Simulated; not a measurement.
# Calculated records

### WS2 monolayer (2H): phonons and vibrational spectra

The cell holds 3 atoms: 1 W and 2 S. Its edges and angles: a = 3.146 Å, b = 3.146 Å, c = 30.000 Å, α = 90.0°, β = 90.0°, γ = 120.0°. Vacuum lies along c.

```
W S
1.0
     3.14567    0.00000    0.00000
    -1.57283    2.72423    0.00000
     0.00000    0.00000   30.00000
W S
1 2
Cartesian
  0.0000 1.8162 10.0000
  1.5728 0.9081 11.5668
  1.5728 0.9081 8.4332
```

```
method                                                  : DFT PBEsol, scalar-relativistic, plane waves, PAW
program                                                 : unnamed code
settings of one run                                     : cutoff 420 eV, 12×12×1 k-mesh, 6×6×1 q-mesh, fixed occupations
cost                                                    : 5 runs, 6.6 min in all on 8 threads of Arm Neoverse V1, shared host (the runs of this entry)
notes                                                   : Values taken over the cell’s volume include its vacuum. The program’s warnings: phonon interpolation lacks quadrupole term. In a sheet or slab the interpolated bending branch near Γ is rough, since the rotational sum rule isn’t imposed. The program warns that the interpolation holds no quadrupole term, so branches close to Γ can be off in this crystal. Spin-orbit coupling is left out, which can matter for the heavy elements here. The starting cell was built on a prototype and not taken from a measurement. These are harmonic frequencies at zero temperature: [rest of the remark cut]
space group after relaxation (within 0.01 Å)            : P-6m2
area per atom                                           : 2.86 Å²
gap on the k-mesh                                       : 1.94 eV
highest optical mode at the zone centre (no LO-TO term) : 438 cm⁻¹
lowest optical zone-centre mode                         : 295 cm⁻¹
largest Born charge (third of the trace)                : -0.449 e
lowest mode on the q mesh (acoustic modes at Γ apart)   : 39.2 cm⁻¹
highest frequency on the path or at a solved wavevector : 438 cm⁻¹
zero-point energy per atom                              : 52.2 meV
heat capacity at 300 K                                  : 21.1 J/(mol atoms K)
vibrational entropy at 300 K                            : 23.0 J/(mol atoms K)
imaginary modes on the 6×6×1 q mesh                     : none
```

The structure is a minimum as far as tested: no mode is imaginary at the 7 irreducible wavevectors of the 6×6×1 mesh, and the softest away from the acoustic zeros lies at 39 cm⁻¹. Without the field, the optical modes at Γ span 295 to 438 cm⁻¹.

[Logs are printed without paths, hosts, clocks, repeated set-up lines and the standing remarks that a program may print on its own settings, such as how far it seeks lower states.]

[Hosts, paths, dates, database ids (printed as entryN), source tags and the programs' standing remarks are cut or masked in the printed files.]
